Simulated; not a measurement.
## CuAs3 (built on the sites of a database entry of Sb3Au): following an unstable mode

Aim: this structure of CuAs3 (built on the sites of a database entry of Sb3Au) is to be tested for unstable modes, and one is followed downhill.

Main program and level: unnamed code; DFT PBEsol, scalar-relativistic, plane waves, PAW.

The structure was built from a prototype and need not be the compound's stable phase.

### Step 1. The starting structure

It takes space group Im-3m (No. 229, cubic). The conventional cell has a = 5.179 Å, b = 5.179 Å, c = 5.179 Å, α = 90.00°, β = 90.00°, γ = 90.00°. Nearest to As lie 2 Cu at 2.59 Å and 4 As at 2.59 Å. Cu has 6 As at 2.59 Å nearest. Farther neighbours are not listed.

Structure file:

```cif
data_structure
_symmetry_space_group_name_H-M 'P 1'
_symmetry_Int_Tables_number 1
_cell_length_a 4.4851
_cell_length_b 4.4851
_cell_length_c 4.4851
_cell_angle_alpha 109.471
_cell_angle_beta 109.471
_cell_angle_gamma 109.471
_cell_volume 69.45
loop_
_atom_site_label
_atom_site_type_symbol
_atom_site_fract_x
_atom_site_fract_y
_atom_site_fract_z
_atom_site_occupancy
As1 As 0.00000 0.50000 0.50000 1
As2 As 0.50000 0.00000 0.50000 1
As3 As 0.50000 0.50000 0.00000 1
Cu4 Cu 0.00000 0.00000 0.00000 1
```

### Step 2. The dispersion

The cell comes from relaxations at this level that are not shown. Stability and thermal properties need the whole zone. Linear response on a 2×2×2 q mesh gives force constants as far as a supercell of that size would.

Input file input.yaml:

```yaml
crystal:
  lattice:
    - [-2.5894909673, 2.5894909673, 2.5894909673]
    - [2.5894909673, -2.5894909673, 2.5894909673]
    - [2.5894909673, 2.5894909673, -2.5894909673]
  atoms:
    - { symbol: As, position: [0.0, 0.5, 0.5] }
    - { symbol: As, position: [0.5, 0.0, 0.5] }
    - { symbol: As, position: [0.5, 0.5, 0.0] }
    - { symbol: Cu, position: [0.0, 0.0, 0.0] }
kpoints:
  mp_grid: { grid: [10, 10, 10] }
hamiltonian:
  xc: pbesol
scf:
  occupations: { method: methfessel_paxton, width: 0.15 }
output:
  eigenvalues: true
phonons:
  method: dfpt
  qmesh: [2, 2, 2]
  temperatures: { t_max: 1000, t_step: 50 }
  qpath:
    path:
      - [[0.0, 0.0, 0.0], [0.5, -0.5, 0.5], [0.0, 0.0, 0.5], [0.0, 0.0, 0.0], [0.25, 0.25, 0.25], [0.5, -0.5, 0.5]]
      - [[0.25, 0.25, 0.25], [0.0, 0.0, 0.5]]
    npoints: 10
```

The run is started by

```console
dft run input.yaml --threads 8 --pin off --max-ram 14336MiB --backend cpu --events-out ev --progress --plain --runs-dir out
```

Numbers of over 12 decimals in the logs are rounded to 6 here.

Output:

```text
Engine: dft, aarch64-unknown-linux-gnu
Pseudopotentials: kind: paw
Pseudopotential: As, paw, valence charge 15, recommended cutoff 420 eV (normal), As.paw
Pseudopotential: Cu, paw, valence charge 19, recommended cutoff 420 eV (normal), Cu.paw
Functional definition: PBEsol
  exchange = pbesol_x
  correlation = pbesol_c
Crystal: 4 atoms, lattice volume = 69.455 Å³
Basis set: ecut = 420 eV, 1409 PW (Γ), exchange–correlation on 60×60×60 points (8 copies of the dense FFT grid, shifted against one another)
Bands: 39, of which v1, the nominal top of the filled ones, is band 32 counted from 1 (31 counted from 0)
Symmetry: 48 space group operations
k-points: 47 of 1000
Non-local potential: As, projectors of the file, l = 0: 2, l = 1: 2, l = 2: 3, l = 3: 1
Non-local potential: Cu, projectors of the file, l = 0: 3, l = 1: 2, l = 2: 3, l = 3: 1
PAW form: soft (Blöchl's): semilocal exchange-correlation on the pseudo side does not see the compensation charge
PAW frozen core: As, regenerated for the run's functional, and the local potential with it (the file was generated under x = pbe(κ = 0.804, μ = 0.219515), c = pbe(β = 0.066725))
PAW frozen core: Cu, regenerated for the run's functional, and the local potential with it (the file was generated under x = pbe(κ = 0.804, μ = 0.219515), c = pbe(β = 0.066725))
PAW one-centre angular grid: As, 590 points (default); XC on 64 Gauss nodes
PAW one-centre angular grid: Cu, 590 points (default); XC on 64 Gauss nodes
Initial density: superposition of atomic densities (neutral atoms: chi_scale 0, normalization atom), corrected by the library's trained network
Initial wavefunctions: pseudopotential atomic-orbital guess
Functional: x = pbesol(κ = 0.804, μ = 0.123457), c = pbesol(β = 0.046)
SCF iter   1: F=—  HF=-21027.247525 eV  |F-HF|=—  |Δ(HF+E_count)|=         —  Δρ=7.31e-3  dr2=2.07e-2  ethr=1.77e-3  ⟨swp⟩=5.4  Hψ=6293  notcnv=0  defer=11
preconditioner: auto → Kerker (q_TF=auto, 2.691 Å⁻¹)  [metal: Δε(μ)=0.011 eV  Ē_g=9.381 eV  σ=0.150 eV  W_gap=0.06  n_scr=18 (ndim 8)  ℏωp=22.7 eV  f_vac=0.000  D(μ)=2.13/eV (n_scr^D=12)]
SCF iter   2: F=—  HF=-21027.243871 eV  |F-HF|=—  |Δ(HF+E_count)|=   3.65e-3  S|Δr|=    0.00e0  Δρ=1.14e-3  dr2=7.12e-4  ethr=3.23e-5  ⟨swp⟩=2.9  Hψ=3832  notcnv=0  defer=11
SCF iter   3: F=—  HF=-21027.243823 eV  |F-HF|=—  |Δ(HF+E_count)|=   4.82e-5  S|Δr|=    0.00e0  Δρ=9.85e-4  dr2=5.27e-4  ethr=1.11e-6  ⟨swp⟩=2.0  Hψ=1969  notcnv=0  defer=11
SCF iter   4: F=—  HF=-21027.243754 eV  |F-HF|=—  |Δ(HF+E_count)|=   6.97e-5  S|Δr|=    0.00e0  Δρ=1.66e-4  dr2=1.82e-5  ethr=8.23e-7  ⟨swp⟩=2.0  Hψ=1933  notcnv=0  defer=11
SCF iter   5: F=—  HF=-21027.243749 eV  |F-HF|=—  |Δ(HF+E_count)|=   4.17e-6  S|Δr|=    0.00e0  Δρ=8.01e-5  dr2=5.27e-6  ethr=2.85e-8  ⟨swp⟩=2.0  Hψ=3078  notcnv=0  defer=11
SCF iter   6: F=—  HF=-21027.243751 eV  |F-HF|=—  |Δ(HF+E_count)|=   1.16e-6  S|Δr|=    0.00e0  Δρ=3.33e-5  dr2=8.40e-7  ethr=8.23e-9  ⟨swp⟩=2.0  Hψ=3170  notcnv=0  defer=11
SCF iter   7: F=—  HF=-21027.243751 eV  |F-HF|=—  |Δ(HF+E_count)|=   1.25e-7  S|Δr|=    0.00e0  Δρ=8.38e-6  dr2=5.82e-8  ethr=1.31e-9  ⟨swp⟩=2.0  Hψ=3235  notcnv=0  defer=11
SCF iter   8: F=—  HF=-21027.243751 eV  |F-HF|=—  |Δ(HF+E_count)|=   3.18e-9  S|Δr|=    0.00e0  Δρ=1.45e-6  dr2=1.50e-9  ethr=9.10e-11  ⟨swp⟩=2.0  Hψ=3221  notcnv=0  defer=11
SCF iter   9: F=—  HF=-21027.243751 eV  |F-HF|=—  |Δ(HF+E_count)|=  8.73e-11  S|Δr|=    0.00e0  Δρ=3.13e-7  dr2=4.12e-11  ethr=2.34e-12  ⟨swp⟩=2.0  Hψ=3078  notcnv=0  defer=11
SCF iter  10: F=-21027.243751 eV  HF=-21027.243751 eV  |F-HF|=3.64e-12  |Δ(HF+E_count)|=  7.28e-12  S|Δr|=    0.00e0  Δρ=4.34e-8  dr2=1.85e-12  ethr=1.00e-12  ⟨swp⟩=8.6  Hψ=9005  notcnv=0
SCF 1 converged in 10 iterations: F = -21027.243751 eV  dr2 = 1.85e-12
  greatest PAW one-centre occupation: 1.000 electrons in one spin orbital (limit 2), on the Cu atom at site 3 (counted from 0), in its partial waves of l = 0
Initial density: read from a saved state, or passed on in memory by an earlier SCF of this step, an earlier step, the calling program or the single point that the run made first
iter 1 solved again at ethr=2.41e-8 eV; its pass at ethr=3.10e-3 eV (dr2=1.55e-5 eV) is discarded
SCF iter   1: F=—  HF=-21027.243750 eV  |F-HF|=—  |Δ(HF+E_count)|=         —  Δρ=1.64e-7  dr2=1.35e-11  ethr=2.41e-8  ⟨swp⟩=3.2  Hψ=11373  notcnv=0
eigensolver tolerance schedule: the retry pair's looser diagonalisation over-reported the residual by 1145617.55 of it (diagonalisation noise at an unbounded share of the residual, at the tolerance the schedule requests for it); recorded, not acted on — ethr = c·dr2/N_el stays at c = 1.0e-1
preconditioner: auto → Kerker (q_TF=auto, 2.691 Å⁻¹)  [metal: Δε(μ)=0.020 eV  Ē_g=9.406 eV  σ=0.150 eV  W_gap=0.11  n_scr=18 (ndim 8)  ℏωp=22.7 eV  f_vac=0.000  D(μ)=2.07/eV (n_scr^D=12)]
SCF iter   2: F=—  HF=-21027.243751 eV  |F-HF|=—  |Δ(HF+E_count)|=   9.90e-7  S|Δr|=    0.00e0  Δρ=1.06e-7  dr2=3.25e-12  ethr=1.00e-12  ⟨swp⟩=3.3  Hψ=8520  notcnv=0
SCF iter   3: F=-21027.243751 eV  HF=-21027.243751 eV  |F-HF|=0.00e0  |Δ(HF+E_count)|=  3.64e-12  S|Δr|=    0.00e0  Δρ=4.78e-8  dr2=1.05e-12  ethr=1.00e-12  ⟨swp⟩=1.3  Hψ=3907  notcnv=0
SCF 2 converged in 3 iterations: F = -21027.243751 eV  dr2 = 1.05e-12
phonons: the bands overlap, so this run is a metal and interpolates without the dipole-dipole term. If the crystal is really an insulator or semiconductor, its LO-TO splitting is missing
NSCF: frozen V_eff on 47 k-points
NSCF: frozen V_eff on 171 k-points
DFPT response loops at q = (0, 0, 0) (fractional): preconditioner auto → Kerker (q_TF=auto, 2.691 Å⁻¹) (partly filled bands, converged f_vac=0.000); β = 1.00, the filter's whole step (`scf.mixing.beta` (0.50) is not read by the response loops under this deck's `scf.mixing.preconditioner`; to damp them name `kerker` or `kerker_dos`, under which they read `scf.mixing.beta`, and type it under 1.00, their step now; both keys bind the ground state too); Broyden in place of MSR1
NSCF: frozen V_eff on 564 k-points
DFPT response loops at q = (0, 0, -0.5) (fractional): mixed as the last ones told, above
NSCF: frozen V_eff on 342 k-points
DFPT response loops at q = (-0.5, -0.5, -0.5) (fractional): mixed as the last ones told, above
SCF converged after 10 iterations
Stability not checked: this state was not tested for a lower state beside it, because cold or Methfessel-Paxton smearing, or corrected tetrahedra, fill the levels in a way that the test cannot read (fill_not_monotonic; see scf.lower_state_search)
Free energy (F): -21027.243751 eV
Harris-Foulkes:  -21027.243751 eV  (|F-HF|=3.64e-12)
Internal energy: -21027.241561 eV  (E = F + TS)
E sigma→0 (E₀):  -21027.243203 eV
Entropy (-TS):   -0.002189 eV (-0.547 meV/atom)
Fermi energy:    12.708496 eV
--- Per-component energies (eV) ---
  E_band       = -1035.433146
  E_kinetic    = 609.952146
  E_local      = -9216.782884  (includes V_loc(G=0)·N_el)
  E_nonlocal   = -1611.282800
  E_hartree    = 4647.422225
  E_xc         = -325.810245
  E_vxc        = -354.030155  (∫ρ·V_xc dr)
  E_paw        = -7006.296927  (= ΣΔE_a)
  E_vpaw       = 241.865831  (= ΣTr[D̂ρ^β])
  E_aug_tail   = 0.000301  (compensation charges beyond the density's cutoff)
  E_ewald      = -8127.548866
  E_core_change = 3.105488  (= ΣΔE_core)
  E_smearing   = -0.002189  (= −TS)
  E_closure    = 0.000000  (closes the sum)
  Σ components = -21027.243751   (vs F -21027.243751, Δ=0.00e0)
--- Band table (eV; the first three rows and the last of 47) ---
  k-point 0: bands = [... 28 lower, 10.0798, 10.0798, 10.8332, 10.8332, 10.8332, 13.5687, 16.4719, 16.4719, ... 3 higher]
  k-point 1: bands = [... 28 lower, 9.7522, 9.8744, 10.5644, 10.7360, 11.3435, 14.1218, 16.7047, 16.7310, ... 3 higher]
  k-point 2: bands = [... 28 lower, 9.9107, 10.0508, 10.4997, 10.5723, 12.2816, 15.0927, 17.0217, 17.2408, ... 3 higher]
  k-point 46: bands = [... 28 lower, 9.9706, 9.9706, 12.7150, 12.7150, 12.7150, 15.1968, 20.1738, 20.1738, ... 3 higher]
--- Phonons (Γ-DFPT): 3 representative perturbations + reference (Σ response iterations 9) ---
  ASR residual: 1.937e-5 → 0.000e0 eV/Å²; symmetrization residual: 1.990e-5 eV/Å²
  ASR residual per site (eV/Å²): 1.94e-5 1.94e-5 1.94e-5 7.23e-6
  Γ frequencies (cm⁻¹): -51.01 -51.01 -51.01 0.00 0.00 0.00 91.53 91.53 91.53 149.85 149.85 149.85
--- Phonons (arbitrary-q DFPT): 3 irreducible q on the 2×2×2 mesh ---
  q = [0.0000, 0.0000, 0.0000] (star 1, of the zone-centre solve; hermiticity 1.07e-5, symmetrization 1.02e-11): -51.01 -51.01 -51.01 -0.00 -0.00 0.00 91.53 91.53 91.53 149.85 149.85 149.85
  q = [0.0000, 0.0000, -0.5000] (star 6, 7 solved perturbations in 1752 linear systems a pass and spin channel, the states on 282 of 1000 k-point pairs; hermiticity 3.46e-6, symmetrization 7.15e-12): -119.13 -43.96 62.42 80.31 85.42 131.35 133.26 143.36 154.83 174.91 178.08 181.99
  q = [-0.5000, -0.5000, -0.5000] (star 1, 3 solved perturbations in 375 linear systems a pass and spin channel, the states on 171 of 1000 k-point pairs; hermiticity 6.61e-6, symmetrization 9.15e-12): -23.33 -23.33 -23.33 44.08 44.08 44.08 87.07 87.07 87.07 158.98 158.98 158.98
  sum rule: each row above includes the acoustic sum rule's correction from the zone centre's row sums; it moved no ω² by more than (0.27 cm⁻¹)²
  mesh force constants: q→R imaginary residual 9.02e-18; ASR residual 1.937e-5 → 0.000e0 eV/Å²; symmetrization residual 6.217e-15 eV/Å²
  interpolated dispersion: 62 rows × 12 modes
  density of states and harmonic sums: on the 18×18×18 q-mesh, interpolated from the force constants of a 2×2×2 supercell (no non-analytic term)
  largest difference from the sums on the solved wave vectors: F 2.93e-1 eV, S 3.95e-4 and C_V 1.06e-4 eV/K
  zero-point energy: 0.076085 eV/cell   skipped modes (ω ≤ 0): 283, of them read as no rigid motion or as one in doubt: 280 (1.434e0 modes/cell left out, lowest -119.13 cm⁻¹)   left out of the sums: 1.20e-1 of the cell's modes: C_V's classical limit lies that fraction below 3 k_B per atom; for a crystal, a wire or a layer, F and S can be off by more, and a phonons.interpolated_qmesh denser along its periods is the remedy for the sampling
```

Wall time 1.7 min (8 threads of Arm Neoverse V2, shared host); peak memory 2.1 GiB.

Reading the cycles: dr2 is the Hartree energy of the density residual (eV), the measure of convergence; HF is the Harris–Foulkes estimate of the energy, which meets the free energy F at convergence.

This step gave:

| Property | Result |
| --- | --- |
| volume per atom | 17.36 Å³ |
| gap on the k-mesh | 0 eV |
| sum-rule residual before enforcement | 1.94e-5 eV/Å² |
| lowest frequency on the path | -119.1 cm⁻¹ |
| point group | m-3m |
| highest frequency on the path or at a solved wavevector | 188.9 cm⁻¹ |
| highest optical mode at the zone centre (no LO-TO term) | 149.8 cm⁻¹ |
| lowest optical zone-centre mode | -51.01 cm⁻¹ |
| lowest mode on the q mesh (acoustic modes at Γ apart) | -119.1 cm⁻¹ |

Frequencies (cm⁻¹) solved at each irreducible wavevector; negative means imaginary. Frequencies by wavevector, by row:

```tsv
q in reciprocal lattice units	star	mode 1	mode 2	mode 3	mode 4	mode 10	mode 11	mode 12
0 0 0	1	-51	-51	-51	0	149.8	149.8	149.8
0 0 -0.5	6	-119.1	-44	62.4	80.3	174.9	178.1	182
-0.5 -0.5 -0.5	1	-23.3	-23.3	-23.3	44.1	159	159	159
```

Interpolated from a 2×2×2 q mesh, rough between the solved points. Phonon branches along the path, in cm⁻¹:

```tsv
point	branch 1	branch 2	branch 3	branch 4	branch 9	branch 10	branch 11	branch 12
Γ	-51	-51	-51	0	92	150	150	150
halfway	-89	-89	44	52	149	149	174	189
H	-23	-23	-23	44	87	159	159	159
halfway	-80	19	54	62	137	148	150	151
N	-119	-44	62	80	155	175	178	182
halfway	-92	46	48	76	135	146	147	152
Γ	-51	-51	-51	0	92	150	150	150
halfway	55	55	82	88	140	142	149	149
P	-12	-12	104	129	147	175	175	175
halfway	30	30	75	107	131	144	147	147
H	-23	-23	-23	44	87	159	159	159
jump to P	-12	-12	104	129	147	175	175	175
halfway	-33	54	58	97	151	172	174	175
N	-119	-44	62	80	155	175	178	182
```

Symmetry leaves 3 wavevectors to solve. The lowest mode among them, the acoustic zeros apart, lies at q = (0, 0, -0.5) and is imaginary, 119.1i cm⁻¹, so the energy falls along it.

### Step 3. The mode frozen in, largest atomic shift 0 Å

The mode followed lies at Γ with frequency 51.0i cm⁻¹ and is 3-fold degenerate, one of the unstable modes though not the softest. At small amplitude the distorted cell has space group no. 119 by a symmetry search on the positions. The undistorted cell that holds it gives the zero of energy on the same k mesh.

input.yaml, the sections that differ from step 2:

```yaml
output:
  forces: true
  stress: true
  eigenvalues: true
# crystal, kpoints, hamiltonian, scf: as in step 2
# phonons: removed
```

Output:

```text
[...]
Crystal: 4 atoms, lattice volume = 69.455 Å³
Basis set: ecut = 420 eV, 1409 PW (Γ), exchange–correlation on 60×60×60 points (8 copies of the dense FFT grid, shifted against one another)
Bands: 39, of which v1, the nominal top of the filled ones, is band 32 counted from 1 (31 counted from 0)
Symmetry: 48 space group operations
[...]
k-points: 47 of 1000
[...]
k-point 0: bands = [... 28 lower, 10.0798, 10.0798, 10.8332, 10.8332, 10.8332, 13.5688, 16.4719, 16.4719, ... 3 higher]
  k-point 1: bands = [... 28 lower, 9.7522, 9.8745, 10.5644, 10.7360, 11.3435, 14.1219, 16.7047, 16.7310, ... 3 higher]
  k-point 2: bands = [... 28 lower, 9.9107, 10.0508, 10.4998, 10.5724, 12.2816, 15.0928, 17.0218, 17.2409, ... 3 higher]
  k-point 46: bands = [... 28 lower, 9.9706, 9.9706, 12.7151, 12.7151, 12.7151, 15.1969, 20.1738, 20.1738, ... 3 higher]
[key lines of the parts left out:]
SCF converged after 7 iterations
Free energy (F): -21027.243751 eV
Fermi energy:    12.708551 eV
P = ⅓ Tr σ = 0.0046 GPa (0.046 kbar)
```

It took 1.1 s on 8 threads; peak memory 0.49 GiB.

Numbers from this step:

```
pressure                         : 0.004579 GPa
energy from the undistorted cell : 0 meV/atom
```

The run ends at a pressure of 0.00 GPa.

### Step 4. The mode frozen in, largest atomic shift 0.04 Å

The atoms are moved along the unstable eigenvector, the largest shift by 0.04 Å, with the cell fixed.

input.yaml, the sections that differ from step 3:

```yaml
crystal:
  lattice:
    - [-2.5894909673, 2.5894909673, 2.5894909673]
    - [2.5894909673, -2.5894909673, 2.5894909673]
    - [2.5894909673, 2.5894909673, -2.5894909673]
  atoms:
    - { symbol: As, position: [0.0077235257, 0.5, 0.5077235257] }
    - { symbol: As, position: [0.5, 0.0, 0.5] }
    - { symbol: As, position: [0.4922764743, 0.5, -0.0077235257] }
    - { symbol: Cu, position: [0.0, 0.0, 0.0] }
# kpoints, hamiltonian, scf, output: as in step 3
```

Output:

```text
[...]
Crystal: 4 atoms, lattice volume = 69.455 Å³
Basis set: ecut = 420 eV, 1409 PW (Γ), exchange–correlation on 60×60×60 points (8 copies of the dense FFT grid, shifted against one another)
Bands: 39, of which v1, the nominal top of the filled ones, is band 32 counted from 1 (31 counted from 0)
Symmetry: 8 space group operations
[...]
k-points: 102 of 1000 (time reversal used)
[...]
k-point 0: bands = [... 28 lower, 10.0789, 10.0853, 10.8258, 10.8359, 10.8359, 13.5715, 16.4646, 16.4646, ... 3 higher]
  k-point 1: bands = [... 28 lower, 9.7560, 9.8772, 10.5672, 10.7391, 11.3415, 14.1224, 16.6544, 16.7712, ... 3 higher]
  k-point 2: bands = [... 28 lower, 9.9089, 10.0467, 10.5036, 10.5839, 12.2780, 15.0901, 17.0340, 17.2496, ... 3 higher]
  k-point 101: bands = [... 28 lower, 9.9691, 9.9696, 12.7055, 12.7224, 12.7224, 15.1974, 20.0701, 20.0701, ... 3 higher]
[key lines of the parts left out:]
SCF converged after 7 iterations
Free energy (F): -21027.244620 eV
Fermi energy:    12.703067 eV
P = ⅓ Tr σ = 0.2432 GPa (2.432 kbar)
```

Run time: 3.2 s. Hardware: 8 threads; peak memory 0.53 GiB.

Numbers from this step:

```
pressure                         : 0.2432 GPa
energy from the undistorted cell : -0.28 meV/atom
```

The energy, extrapolated to zero smearing, is -0.28 meV/atom against the undistorted cell.

The run ends at a pressure of 0.24 GPa, with forces up to 0.0063 eV/Å.

### Step 5. Energy along the mode, all amplitudes (two of the runs are shown above)

An imaginary frequency means negative curvature, so the energy should fall and then rise again as anharmonic terms take over.

Numbers from this step:

```
depth at the lowest point sampled  : 0.28 meV/atom
largest atomic shift at that point : 0.04 Å
```

Table of energy from the parent by largest atomic shift:

```tsv
largest atomic shift (Å)	energy from the parent (meV/atom)
0.0000	0
0.0400	-0.28
0.0800	1.44
0.1400	22.5
```

Displacement at unit largest shift by atom:

```tsv
atom	x (Å)	y (Å)	z (Å)	size
As1	0.00	1.00	0.00	1.00
As2	0.00	0.00	0.00	0.00
As3	0.00	-1.00	0.00	1.00
Cu4	0.00	0.00	0.00	0.00
```

The lowest of the steps tried is at 0.04 Å, 0.28 meV/atom below the parent; the bottom of the well need not coincide with a step.

(Part 1 of 2 ends here.)

[Logs are printed without paths, hosts, clocks, repeated set-up lines and the standing remarks that a program may print on its own settings, such as how far it seeks lower states.]

[Hosts, paths, dates, database ids (printed as entryN), source tags and the programs' standing remarks are cut or masked in the printed files.]
